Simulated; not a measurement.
# Changing one interface of TaC/MoSe2/TaC, part 7 of 7

The clean TaC/MoSe2/TaC junction against two with a changed interface. Both electrodes are TaC rock salt(111); the barrier is MoSe2 3R layers (two layers in the relaxed core). In the first transport cell, after relaxation, the nearest pair of electrode and barrier is Ta–Se at 2.59 Å, along the normal, at the lower face and Ta–Se at 2.60 Å, along the normal, at the upper one. Added layers are forced onto the same net, whatever their own spacing. All share a net of side 3.3 Å, which strains the lower electrode by +4.2 % and the barrier by +0.0 %, against typed lattice constants near PBE's. The first steps treat the bulk electrodes alone.

PBE+D3(BJ) DFT, plane waves, PAW files (the session's first sound run).

So far, transmission at the Fermi level (a spin, zone mean): step 4 (T(E) of the junction, inserted clean, atomic planes in the barrier 6) 0.0661; step 5 (conductance on a fine mesh, inserted clean, atomic planes in the barrier 6) 0.0477; step 7 (T(E) of the junction, inserted 1 monolayer of Zn at the left face, gap between …) 0.0732; step 8 (conductance on a fine mesh, inserted 1 monolayer of Zn at the left face, gap …) 0.0698; step 10 (T(E) of the junction, inserted 1 monolayer of Ag at the left face, gap between.

## 13. A check of the settings: output.transmission.temperature = 400.0

This step: PBE DFT, plane waves, PAW files; ballistic transmission by layer matching between semi-infinite leads; changed: output.transmission.temperature = 400.0.

System of this step: TaC/MoSe2/TaC. The cell holds 36 atoms: 16 Ta, 14 C, 4 Se and 2 Mo. Cell: a = 3.300 Å, b = 3.300 Å, c = 62.945 Å, α = 90.0°, β = 90.0°, γ = 120.0°. Regions: left electrode, 15 atoms (8 Ta and 7 C); barrier, 6 atoms (4 Se and 2 Mo); right electrode, 15 atoms (8 Ta and 7 C). Vacuum lies along c.

This run repeats an earlier one, its twin (the spectrum run, 6 atomic planes between the electrodes, clean), with one setting changed (output.transmission.temperature; files written aside). It is meant to test how the leads' temperature enters. Where the input is shown as a difference, that is against the step before, not the twin.

input.yaml

```yaml
crystal:
  lattice:
    - [3.3, 0.0, 0.0]
    - [-1.65, 2.8578838325, 0.0]
    - [0.0, 0.0, 62.9454534826]
  atoms:
    - { symbol: Ta, position: [0.33333333, 0.66666667, 0.1112073964] }
    - { symbol: C, position: [0.66666667, 0.33333333, 0.1308837969] }
    - { symbol: Ta, position: [0.0, 0.0, 0.1505601973] }
    - { symbol: C, position: [0.33333333, 0.66666667, 0.1702365978] }
    - { symbol: Ta, position: [0.66666667, 0.33333333, 0.1899129982] }
    - { symbol: C, position: [0.0, 0.0, 0.2095893986] }
    - { symbol: Ta, position: [0.33333333, 0.66666667, 0.2292657991] }
    - { symbol: C, position: [0.66666667, 0.33333333, 0.2489421995] }
    - { symbol: Ta, position: [0.0, 0.0, 0.2686186] }
    - { symbol: C, position: [0.33333333, 0.66666667, 0.2882950004] }
    - { symbol: Ta, position: [0.66666667, 0.33333333, 0.3079714008] }
    - { symbol: C, position: [0.0, 0.0, 0.3276478013] }
    - { symbol: Ta, position: [0.33333333, 0.66666667, 0.3473242017] }
    - { symbol: C, position: [0.66666667, 0.33333333, 0.3670006022] }
    - { symbol: Ta, position: [0.0, 0.0, 0.3817012133] }
    - { symbol: Se, position: [0.0, 0.0, 0.4227696118] }
    - { symbol: Mo, position: [0.66666667, 0.33333333, 0.4496748673] }
    - { symbol: Se, position: [0.0, 0.0, 0.4760726572] }
    - { symbol: Se, position: [0.66666667, 0.33333333, 0.5231338582] }
    - { symbol: Mo, position: [0.33333333, 0.66666667, 0.5495315274] }
    - { symbol: Se, position: [0.66666667, 0.33333333, 0.5764894052] }
    - { symbol: Ta, position: [0.66666667, 0.33333333, 0.6178302337] }
    - { symbol: C, position: [0.0, 0.0, 0.6329993978] }
    - { symbol: Ta, position: [0.33333333, 0.66666667, 0.6526757983] }
    - { symbol: C, position: [0.66666667, 0.33333333, 0.6723521987] }
    - { symbol: Ta, position: [0.0, 0.0, 0.6920285992] }
    - { symbol: C, position: [0.33333333, 0.66666667, 0.7117049996] }
    - { symbol: Ta, position: [0.66666667, 0.33333333, 0.7313814] }
    - { symbol: C, position: [0.0, 0.0, 0.7510578005] }
    - { symbol: Ta, position: [0.33333333, 0.66666667, 0.7707342009] }
    - { symbol: C, position: [0.66666667, 0.33333333, 0.7904106014] }
    - { symbol: Ta, position: [0.0, 0.0, 0.8100870018] }
    - { symbol: C, position: [0.33333333, 0.66666667, 0.8297634022] }
    - { symbol: Ta, position: [0.66666667, 0.33333333, 0.8494398027] }
    - { symbol: C, position: [0.0, 0.0, 0.8691162031] }
    - { symbol: Ta, position: [0.33333333, 0.66666667, 0.8887926036] }
kpoints:
  mp_grid: { grid: [12, 12, 1] }
scf:
  occupations: { method: fermi_dirac, width: 0.1 }
  max_iter: 150
hamiltonian:
  xc: pbe
output:
  transmission:
    kmesh: [12, 12]
    e_range: [-2.5, 2.5]
    de: 0.1
    leads: [[6, 8], [28, 30]]
    temperature: 400.0
  dos: { projected: true, e_range: [-6, 5], de: 0.05 }
  write_potential: true
  write_density: true
  volumetric_format: npy
```

Run with:

```
dft run input.yaml --threads 4 --pin off --max-ram 10240MiB --backend cpu --events-out ev --progress --plain --runs-dir out
```

Numbers of over 12 decimals in the logs are rounded to 6 here.

What it wrote:

```text
[...]
Crystal: 36 atoms, lattice volume = 593.640 Å³
Basis set: ecut = 420 eV, 11779 PW (Γ)
Bands: 214, of which v1, the nominal top of the filled ones, is band 178 counted from 1 (177 counted from 0)
Symmetry: 6 space group operations
[...]
k-points: 19 of 144 (time reversal used)
[...]
SCF iter   1: F=—  HF=-194233.112673 eV  |F-HF|=—  |Δ(HF+E_count)|=         —  Δρ=1.10e-2  dr2=5.26e1  ethr=1.77e-3  ⟨swp⟩=7.2  Hψ=17850  notcnv=0
[...]
SCF iter  12: F=-194232.498334 eV  HF=-194232.498334 eV  |F-HF|=6.52e-9  |Δ(HF+E_count)|=   3.49e-9  Δρ=6.83e-7  dr2=9.90e-9  ethr=2.81e-11  ⟨swp⟩=3.0  Hψ=7321  notcnv=0
SCF 1 converged in 12 iterations: F = -194232.498334 eV  dr2 = 9.90e-9
[...]
transmission: 125 of 1235 steps passed
transmission: 247 of 1235 steps passed
[...]
transmission: 1235 of 1235 steps passed
[...]
SCF converged after 12 iterations
Free energy (F): -194232.498334 eV
[...]
Internal energy: -194232.044080 eV  (E = F + TS)
E sigma→0 (E₀):  -194232.271207 eV
Entropy (-TS):   -0.454254 eV (-12.618 meV/atom)
Fermi energy:    13.353239 eV
[...]
--- Band table (eV; the first three rows and the last of 19) ---
  k-point 0: bands = [... 174 lower, 12.6980, 12.7154, 12.7154, 12.7408, 12.7452, 12.7609, 13.0034, 13.0108, ... 32 higher]
  k-point 1: bands = [... 174 lower, 12.5559, 12.6417, 12.8340, 12.8446, 13.0566, 13.0682, 13.1701, 13.1762, ... 32 higher]
  k-point 2: bands = [... 174 lower, 12.5855, 12.6077, 12.8924, 12.9178, 12.9702, 12.9889, 13.4570, 13.4705, ... 32 higher]
  k-point 18: bands = [... 174 lower, 13.4793, 13.5196, 13.6820, 13.6900, 13.7780, 13.7881, 13.8867, 13.9325, ... 32 higher]
--- Transmission ---
  basis      : 85 plane waves across, 65 finite elements along
  points     : 19, standing for a mesh of 12 x 12
[...]
channels       : 1.416667e0 a spin
[...]
slowest decay  : 0.1367 /Å at (0.3333, 0.3333)
[...]
channels       : 1.416667e0 a spin
[...]
slowest decay  : 0.1394 /Å at (0.3333, 0.3333)
  junction   : crystal 0 to crystal 1, 16.82 to 45.95 Å
    transmission   : 6.606718e-2 a spin
[...]
```

Elapsed: 4.8 min, on 4 threads of Arm Neoverse V1, shared host; peak memory 4.3 GiB; 19 min of CPU time.

Numbers from this step:

| Quantity | Value |
| --- | --- |
| free energy | -194232.4983 eV |
| Fermi energy | 13.35 eV |
| transmission at the Fermi level (a spin, zone mean) | 0.06607 |
| channels of the lower lead | 1.417 |
| channels of the upper lead | 1.417 |
| potential step in the lower lead | 77.2 meV |
| potential step in the upper lead | 83.1 meV |

One spin. Table of transmission, zone mean by energy, zero at the Fermi level:

| energy (eV) | transmission, zone mean |
| --- | --- |
| -2.50 | 0.0426 |
| -2.40 | 0.00430 |
| -2.20 | 3.2e-4 |
| -2.10 | 6.4e-5 |
| -2.00 | 4.0e-5 |
| -1.80 | 0.0685 |
| -1.70 | 0.0102 |
| -1.60 | 5.0e-4 |
| -1.40 | 0.00196 |
| -1.30 | 7.6e-4 |
| -1.10 | 0.00182 |
| -1.00 | 0.00746 |
| -0.90 | 0.0157 |
| -0.70 | 0.00772 |
| -0.60 | 0.0113 |
| -0.50 | 0.0106 |
| -0.30 | 0.0580 |
| -0.20 | 0.0252 |
| -0.10 | 0.0424 |
| 0.00 | 0.0661 |
| 0.10 | 0.0619 |
| 0.20 | 0.0530 |
| 0.30 | 0.0474 |
| 0.50 | 0.159 |
| 0.60 | 0.151 |
| 0.70 | 0.156 |
| 0.80 | 0.334 |
| 0.90 | 0.221 |
| 1.00 | 0.200 |
| 1.10 | 0.278 |
| 1.30 | 0.349 |
| 1.40 | 0.230 |
| 1.60 | 0.289 |
| 1.70 | 0.411 |
| 1.80 | 0.292 |
| 2.00 | 0.302 |
| 2.10 | 0.328 |
| 2.20 | 0.182 |
| 2.40 | 0.283 |
| 2.50 | 0.245 |

One spin. Open channels, zone mean against energy, zero at the Fermi level:

| energy (eV) | lower lead | upper lead |
| --- | --- | --- |
| -2.50 | 0.792 | 0.792 |
| -2.30 | 0.583 | 0.583 |
| -2.20 | 0.375 | 0.375 |
| -2.00 | 0.312 | 0.312 |
| -1.80 | 0.438 | 0.438 |
| -1.60 | 0.549 | 0.549 |
| -1.50 | 0.632 | 0.632 |
| -1.30 | 0.944 | 0.944 |
| -1.10 | 1.01 | 1.01 |
| -0.90 | 1.01 | 1.01 |
| -0.80 | 1.22 | 1.22 |
| -0.60 | 1.26 | 1.26 |
| -0.40 | 1.33 | 1.33 |
| -0.30 | 1.33 | 1.33 |
| -0.10 | 1.37 | 1.37 |
| 0.00 | 1.42 | 1.42 |
| 0.10 | 1.38 | 1.38 |
| 0.30 | 1.5 | 1.5 |
| 0.40 | 1.62 | 1.54 |
| 0.60 | 1.67 | 1.62 |
| 0.80 | 1.76 | 1.76 |
| 0.90 | 1.85 | 1.85 |
| 1.10 | 1.97 | 2.01 |
| 1.30 | 1.81 | 1.81 |
| 1.50 | 1.89 | 1.81 |
| 1.60 | 2.06 | 1.97 |
| 1.80 | 2.22 | 2.22 |
| 2.00 | 2.58 | 2.58 |
| 2.20 | 2.49 | 2.49 |
| 2.30 | 2.47 | 2.47 |
| 2.50 | 2.62 | 2.53 |

Transmission over k1 and k2. At 0.0000 eV from the Fermi level; zeros and values more than six decades under the largest are shown at that floor.

log10 of the mean of each cell; the least values stand at a floor. Values, 12 rows by 12 columns:
```
-4.9 -4.1 -3.6 -0.3 -0.3 -3.6 -4.1 -4.9 -4.2 -3.2 -3.2 -4.2
-3.8 -3.6 -3.8 -0.6 -1.1 -0.6 -3.8 -3.6 -3.8 -3.2 -6.3 -3.2
-1.5 -0.3 -0.6 -3.0 -2.9 -2.9 -3.0 -0.6 -0.3 -1.5 -3.2 -3.2
-3.8 -0.3 -1.1 -2.9 -2.9 -3.9 -2.9 -2.9 -1.1 -0.3 -3.8 -4.2
-4.9 -3.6 -0.6 -2.9 -3.9 -3.7 -3.7 -3.9 -2.9 -0.6 -3.6 -4.9
-5.0 -4.1 -3.8 -3.0 -2.9 -3.7 -6.3 -3.7 -2.9 -3.0 -3.8 -4.1
-4.9 -4.9 -3.6 -0.6 -2.9 -3.9 -3.7 -3.7 -3.9 -2.9 -0.6 -3.6
-3.8 -4.2 -3.8 -0.3 -1.1 -2.9 -2.9 -3.9 -2.9 -2.9 -1.1 -0.3
-1.5 -3.2 -3.2 -1.5 -0.3 -0.6 -3.0 -2.9 -2.9 -3.0 -0.6 -0.3
-3.8 -3.2 -6.3 -3.2 -3.8 -3.6 -3.8 -0.6 -1.1 -0.6 -3.8 -3.6
-4.9 -4.2 -3.2 -3.2 -4.2 -4.9 -4.1 -3.6 -0.3 -0.3 -3.6 -4.1
-5.0 -4.9 -3.8 -1.5 -3.8 -4.9 -5.0 -4.9 -3.8 -1.5 -3.8 -4.9
```
Columns: k1 (b1) from -0.5 to 0.417; rows upwards: k2 (b2) from -0.5 to 0.417.

Open channels of the lower lead over k1 and k2. At 0.0000 eV from the Fermi level.

Ten even steps from '0' (0.00) to '9' (3.00):
```
333663333333
333666333303
666633666633
366363636633
336339933633
333669996633
333633993363
333663636366
633666633666
330333366633
333333336633
333633333633
```
Columns: k1 (b1) from -0.5 to 0.417; rows upwards: k2 (b2) from -0.5 to 0.417.

Projected DOS an atom over height of the atomic layer and energy from the Fermi level. Layers: Ta C Ta C Ta C Ta C Ta C Ta C Ta C Ta Se Mo Se Se Mo Se Ta C Ta C Ta C Ta C Ta C Ta C Ta C Ta; projections on atoms miss part of the total, and the computed bands can run out at the top of the range; a column is the mean of 3 neighbouring layers, the last of those left over.

Ten even steps from '0' (0.09 states/eV) to '9' (1.60 states/eV), each cell a mean:
```
524234532425
523226722325
322227622223
322224422223
211111111111
312120021213
401030030104
401130031104
300020010003
211113421112
000015500000
000002200000
000006600000
111115511111
211116611112
533334533335
445555565554
767643346767
499963379994
343344443343
212233332212
221224522122
```
Columns: height of the atomic layer (Å) from 8.24 to 54.7 (not evenly spaced); rows upwards: energy from the Fermi level (eV) from -6 to 1.95.

The temperature enters the conductance and not T(E) itself. This run's window or step doesn't suffice for the thermal average, so it gives no conductance.

## 14. What came out

```json
{
 "conductance, clean": "3.9e13 S/m²",
 "conductance, 1 monolayer of Zn at the left face": "5.7e13 S/m²",
 "conductance, 1 monolayer of Ag at the left face": "1.3e13 S/m²"
}
```

**Reading.** With 1 monolayer of Zn at the left face the conductance is 1.5 times that of the clean junction, a change inside the error estimates. With 1 monolayer of Ag at the left face the conductance is 0.32 times that of the clean junction. The program's largest error estimate on these conductances is 106 %, from the leads' potential steps, in the run that gave 1.3e13 S/m², so that value may be off by a large factor, and what is derived from it shares the doubt. In 3 of these 3 runs a lead's potential steps by more than 25 meV, which the program flags as too much. No spin-orbit coupling, phonons, disorder or image charges enter; the interfaces are ordered, one cell wide and lattice-matched by strain. Semilocal gaps are too small, which can bring a band edge of the barrier nearer to the Fermi level than it is.

[Logs are printed without paths, hosts, clocks, repeated set-up lines and the standing remarks that a program may print on its own settings, such as how far it seeks lower states.]

[Hosts, paths, dates, database ids (printed as entryN), source tags and the programs' standing remarks are cut or masked in the printed files.]
